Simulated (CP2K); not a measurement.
# NEXAFS of methoxypyrazine from linear-response TDDFT

Wanted: line positions and strengths at the O K edge of methoxypyrazine.

Main program and level: CP2K 2026.2; linear-response TDDFT with core-valence separation, all-electron GAPW.

This is a report of a sequence of runs, with most program output left out.

**1. The structure**

Bond lengths: C1–O2 1.424 Å, O2–C3 1.379 Å, C3–C4 1.389 Å, C4–N5 1.357 Å, N5–C6 1.352 Å, C6–C7 1.386 Å, C3–N8 1.353 Å, C7–N8 1.354 Å, C1–H9 1.096 Å, C1–H10 1.094 Å, C1–H11 1.096 Å, C4–H12 1.084 Å, C6–H13 1.084 Å, C7–H14 1.084 Å. Angles: C1–O2–C3 113.0°, O2–C1–H9 111.3°, O2–C1–H10 107.7°, O2–C1–H11 111.3°, H9–C1–H10 107.7°, H9–C1–H11 111.1°, H10–C1–H11 107.7°, O2–C3–C4 117.4°, O2–C3–N8 120.4°, C4–C3–N8 122.1°, C3–C4–N5 122.8°, C3–C4–H12 121.2°, N5–C4–H12 116.0°, C4–N5–C6 114.9°.

**2. Relaxing the start structure**

The start structure is a rough guess, built from the bonding pattern.

run.inp reads:

```
&GLOBAL
  PROJECT mol
  RUN_TYPE GEO_OPT
  PRINT_LEVEL LOW
  PREFERRED_DIAG_LIBRARY SCALAPACK
&END GLOBAL
&MOTION
  &GEO_OPT
    OPTIMIZER BFGS
    MAX_ITER 60
    MAX_FORCE 6.0E-4
    MAX_DR 6.0E-3
    RMS_DR 3.0E-3
  &END GEO_OPT
&END MOTION
&FORCE_EVAL
  &DFT
    BASIS_SET_FILE_NAME BASIS_MOLOPT_UZH
    POTENTIAL_FILE_NAME POTENTIAL_UZH
    CHARGE 0
    &MGRID
      CUTOFF 320
      REL_CUTOFF 40
    &END MGRID
    &SCF
      EPS_SCF 1.0E-6
      MAX_SCF 60
    &END SCF
    &XC
      &XC_FUNCTIONAL PBE
      &END XC_FUNCTIONAL
    &END XC
  &END DFT
  &SUBSYS
    &CELL
      ABC 14 14 14
      PERIODIC XYZ
    &END CELL
    &TOPOLOGY
      &CENTER_COORDINATES
      &END CENTER_COORDINATES
    &END TOPOLOGY
    &COORD
      C    -2.421300    0.447600   -0.072500
      O    -1.599200   -0.705300   -0.222600
      C    -0.254900   -0.428200   -0.090600
      C     0.633000   -1.488300   -0.220400
      N     1.976800   -1.338000   -0.110600
      C     2.389800   -0.074700    0.135700
      C     1.504600    0.984300    0.265500
      N     0.163800    0.834400    0.155900
      H    -2.318700    0.881200    0.928300
      H    -3.462300    0.131900   -0.192400
      H    -2.208100    1.191300   -0.848300
      H     0.281200   -2.494100   -0.417900
      H     3.460700    0.066800    0.227000
      H     1.854700    1.991100    0.463000
    &END COORD
    &KIND C
      BASIS_SET TZV2P-MOLOPT-PBE-GTH-q4
      POTENTIAL GTH-PBE-q4
    &END KIND
    &KIND O
      BASIS_SET TZV2P-MOLOPT-PBE-GTH-q6
      POTENTIAL GTH-PBE-q6
    &END KIND
    &KIND N
      BASIS_SET TZV2P-MOLOPT-PBE-GTH-q5
      POTENTIAL GTH-PBE-q5
    &END KIND
    &KIND H
      BASIS_SET TZV2P-MOLOPT-PBE-GTH-q1
      POTENTIAL GTH-PBE-q1
    &END KIND
  &END SUBSYS
&END FORCE_EVAL
```

On the command line:

```
$ OMP_NUM_THREADS=2 cp2k.psmp -i run.inp -o run.out
```

Run time: 14 min. Hardware: 2 threads of Arm Neoverse N1, shared host; peak memory 1.6 GiB; 23 min of CPU time.

The optimisation converged. Bond lengths (Å): C1–O2 1.448, O2–C3 1.354, C3–C4 1.415, C3–N8 1.331, C4–N5 1.329, N5–C6 1.352, C6–C7 1.390, C7–N8 1.349, C–H 1.091 to 1.098.

**3. O K edge, PBEh(45%), aug-cc-pVDZ**

One atom of each bonding pattern is excited: O2 (bonded to 2 C).

run.inp reads:

```
&GLOBAL
  PROJECT mol
  RUN_TYPE ENERGY
  PRINT_LEVEL LOW
  PREFERRED_DIAG_LIBRARY SCALAPACK
&END GLOBAL
&FORCE_EVAL
  &DFT
    BASIS_SET_FILE_NAME EMSL_BASIS_SETS
    POTENTIAL_FILE_NAME POTENTIAL
    AUTO_BASIS RI_XAS MEDIUM
    CHARGE 0
    &MGRID
      CUTOFF 300
      REL_CUTOFF 50
      NGRIDS 5
    &END MGRID
    &QS
      METHOD GAPW
    &END QS
    &POISSON
      PERIODIC NONE
      PSOLVER WAVELET
    &END POISSON
    &SCF
      SCF_GUESS ATOMIC
      EPS_SCF 1.0E-07
      MAX_SCF 60
    &END SCF
    &XC
      &XC_FUNCTIONAL
        &HYB_GGA_XC_PBEH
          _BETA 0.45
        &END HYB_GGA_XC_PBEH
      &END XC_FUNCTIONAL
      &HF
        FRACTION 0.45
        &MEMORY
          MAX_MEMORY 4800
        &END MEMORY
      &END HF
    &END XC
    &XAS_TDP
      &DONOR_STATES
        DEFINE_EXCITED BY_INDEX
        ATOM_LIST 2
        STATE_TYPES 1s
        N_SEARCH 8
        LOCALIZE
      &END DONOR_STATES
      TAMM_DANCOFF T
      N_EXCITED 30
      GRID O 150 200
      &KERNEL
        RI_REGION 3
        &XC_FUNCTIONAL
          &HYB_GGA_XC_PBEH
            _BETA 0.45
          &END HYB_GGA_XC_PBEH
        &END XC_FUNCTIONAL
        &EXACT_EXCHANGE
          FRACTION 0.45
        &END EXACT_EXCHANGE
      &END KERNEL
    &END XAS_TDP
    &LOCALIZE
    &END LOCALIZE
  &END DFT
  &SUBSYS
    &CELL
      ABC 15 15 15
      PERIODIC NONE
    &END CELL
    &TOPOLOGY
      &CENTER_COORDINATES
      &END CENTER_COORDINATES
    &END TOPOLOGY
    &COORD
      C    -2.454680    0.478115   -0.048009
      O    -1.568406   -0.654984   -0.210721
      C    -0.243215   -0.404265   -0.091269
      C     0.632477   -1.507533   -0.222237
      N     1.948984   -1.355866   -0.119288
      C     2.398610   -0.102285    0.116076
      C     1.527935    0.974280    0.242458
      N     0.189784    0.833276    0.139748
      H    -2.333373    0.924307    0.947475
      H    -3.460804    0.066985   -0.170626
      H    -2.249750    1.242904   -0.808124
      H     0.236817   -2.507742   -0.410231
      H     3.477887    0.028332    0.203147
      H     1.897733    1.984476    0.431601
    &END COORD
    &KIND C
      BASIS_SET aug-cc-pVDZ
      POTENTIAL ALL
    &END KIND
    &KIND O
      BASIS_SET aug-cc-pVDZ
      POTENTIAL ALL
    &END KIND
    &KIND N
      BASIS_SET aug-cc-pVDZ
      POTENTIAL ALL
    &END KIND
    &KIND H
      BASIS_SET aug-cc-pVDZ
      POTENTIAL ALL
    &END KIND
  &END SUBSYS
&END FORCE_EVAL
```

It took 3.3 min on 2 threads; peak memory 3.2 GiB.

238 basis functions. The leading line of an atom is its first one with 35 % of the strongest within 2.5 eV of its lowest line over the strength cut. The first lines with a strength over 0.0015, states within 0.01 eV together:

| atom | energy (eV) | states | strength, one atom |
| --- | --- | --- | --- |
| O2 (bonded to 2 C) | 530.80 | 1 | 0.0103 |
|  | 531.75 | 1 | 0.0025 |
|  | 532.27 | 1 | 0.0236 |
|  | 533.71 | 1 | 0.0031 |
|  | 534.01 | 1 | 0.0055 |
|  | 534.38 | 1 | 0.0069 |
|  | 534.72 | 1 | 0.0140 |

On this uncorrected scale the thresholds (GW2X ionisation energy less its shift, from the run below) lie at O2 534.4 eV; lines above them are discretised continuum.

Broadened with Gaussians of full width 0.5 eV, alike atoms added (oscillator strength per eV; rows of zeros left out):

| E (eV) | sum |
| --- | --- |
| 530.25 | 0.001 |
| 530.50 | 0.007 |
| 530.75 | 0.019 |
| 531.00 | 0.013 |
| 531.25 | 0.002 |
| 531.50 | 0.003 |
| 531.75 | 0.007 |
| 532.00 | 0.021 |
| 532.25 | 0.045 |
| 532.50 | 0.027 |
| 532.75 | 0.006 |
| 533.00 | 0.001 |
| 533.25 | 0.001 |
| 533.50 | 0.005 |
| 533.75 | 0.011 |
| 534.00 | 0.015 |
| 534.25 | 0.019 |
| 534.50 | 0.028 |
| 534.75 | 0.036 |
| 535.00 | 0.036 |
| 535.25 | 0.047 |
| 535.50 | 0.030 |
| 535.75 | 0.014 |
| 536.00 | 0.007 |
| 536.25 | 0.004 |
| 536.50 | 0.008 |
| 536.75 | 0.013 |
| 537.00 | 0.012 |
| 537.25 | 0.006 |
| 537.50 | 0.003 |

**4. GW2X correction, O K edge**

Changed: GW2X switched on. The orbitals of the earlier run with this functional and basis are copied in, so most of the SCF is skipped.

Edit run.inp of step 3 so:

```diff
@@ -25,3 +25,3 @@
     &SCF
-      SCF_GUESS ATOMIC
+      SCF_GUESS RESTART
       EPS_SCF 1.0E-07
@@ -64,2 +64,4 @@
       &END KERNEL
+      &GW2X
+      &END GW2X
     &END XAS_TDP
```

It took 64 s on 2 threads; peak memory 3.4 GiB; 1.9 min of CPU time.

The closing ENERGY line (-376.601 Ha) differs from the SCF total energy (-378.488 Ha); it is printed after the GW2X step and isn't used here.

Against PBEh(45%) in aug-cc-pVDZ, the leading line moves by +4.62 eV, to 535.42 eV.

| atom | GW2X shift (eV) | core ionisation energy (eV) | leading line (eV) | term value (eV) |
| --- | --- | --- | --- | --- |
| O2 | 4.62 | 538.98 | 535.42 | 3.56 |

**5. Another basis, O K edge**

Changed: basis from aug-cc-pVDZ to pc-2.

Edit run.inp of step 3 so:

```diff
@@ -94,3 +94,3 @@
     &KIND C
-      BASIS_SET aug-cc-pVDZ
+      BASIS_SET pc-2
       POTENTIAL ALL
@@ -98,3 +98,3 @@
     &KIND O
-      BASIS_SET aug-cc-pVDZ
+      BASIS_SET pc-2
       POTENTIAL ALL
@@ -102,3 +102,3 @@
     &KIND N
-      BASIS_SET aug-cc-pVDZ
+      BASIS_SET pc-2
       POTENTIAL ALL
@@ -106,3 +106,3 @@
     &KIND H
-      BASIS_SET aug-cc-pVDZ
+      BASIS_SET pc-2
       POTENTIAL ALL
```

It took 4.4 min on 2 threads; peak memory 5.5 GiB.

Against PBEh(45%) in aug-cc-pVDZ, the leading line moves by -0.59 eV, to 530.21 eV; the strength of O2's goes from 0.0103 to 0.0109.

| atom | energy (eV) | states | strength, one atom |
| --- | --- | --- | --- |
| O2 (bonded to 2 C) | 530.21 | 1 | 0.0109 |
|  | 531.17 | 1 | 0.0026 |
|  | 531.80 | 1 | 0.0277 |
|  | 532.74 | 1 | 0.0019 |

**6. Full TDDFT, O K edge**

Changed: the Tamm–Dancoff approximation dropped. The orbitals of the earlier run with this functional and basis are copied in, so most of the SCF is skipped.

Edit run.inp of step 3 so:

```diff
@@ -25,3 +25,3 @@
     &SCF
-      SCF_GUESS ATOMIC
+      SCF_GUESS RESTART
       EPS_SCF 1.0E-07
@@ -50,3 +50,3 @@
       &END DONOR_STATES
-      TAMM_DANCOFF T
+      TAMM_DANCOFF F
       N_EXCITED 30
```

Run time: 59 s. Hardware: 2 threads; peak memory 3.2 GiB; 1.8 min of CPU time.

Against PBEh(45%) in aug-cc-pVDZ, the leading lines stay where they were.

**7. Another input, O K edge**

In this try the input is made faulty on purpose, to show what that does.

Edit run.inp of step 3 so:

```diff
@@ -70,3 +70,3 @@
     &CELL
-      ABC 15 15 15
+      ABC 9 9 9
       PERIODIC NONE
```

Run time: 2.2 min. Hardware: 2 threads; peak memory 2.3 GiB.

The input has a fault: the box is far too small for the diffuse states. Against PBEh(45%) in aug-cc-pVDZ, the leading lines stay where they were.

| atom | energy (eV) | states | strength, one atom |
| --- | --- | --- | --- |
| O2 (bonded to 2 C) | 530.80 | 1 | 0.0104 |
|  | 531.74 | 1 | 0.0024 |
|  | 532.24 | 1 | 0.0217 |
|  | 533.40 | 1 | 0.0018 |

**8. The O K edge level by level**

| level | exact exchange (%) | O2 (eV) |
| --- | --- | --- |
| PBEh(45%) | 45 | 530.80 |
| PBEh(45%) + GW2X | 45 | 535.42 |

Leading lines.

**9. Results**

```json
{
 "O 1s ionisation energy, PBEh(45%) + GW2X": "O2 538.98 eV",
 "O K edge, leading lines, PBEh(45%) + GW2X": "O2 535.42 eV"
}
```

**Reading.** Lines are vertical, at one geometry, with no vibrational structure. GW2X ionisation energies and lines can be off by 1 to 2 eV either way, and a good line position may hide errors that cancel. These values hold no scalar relativity, about 0.4 eV for O 1s. Rydberg lines, and the discretised continuum above threshold, depend on the basis and the box.

[Logs are printed without paths, hosts, clocks, repeated set-up lines and the standing remarks that a program may print on its own settings, such as how far it seeks lower states.]

[Hosts, paths, dates, database ids (printed as entryN), source tags and the programs' standing remarks are cut or masked in the printed files.]
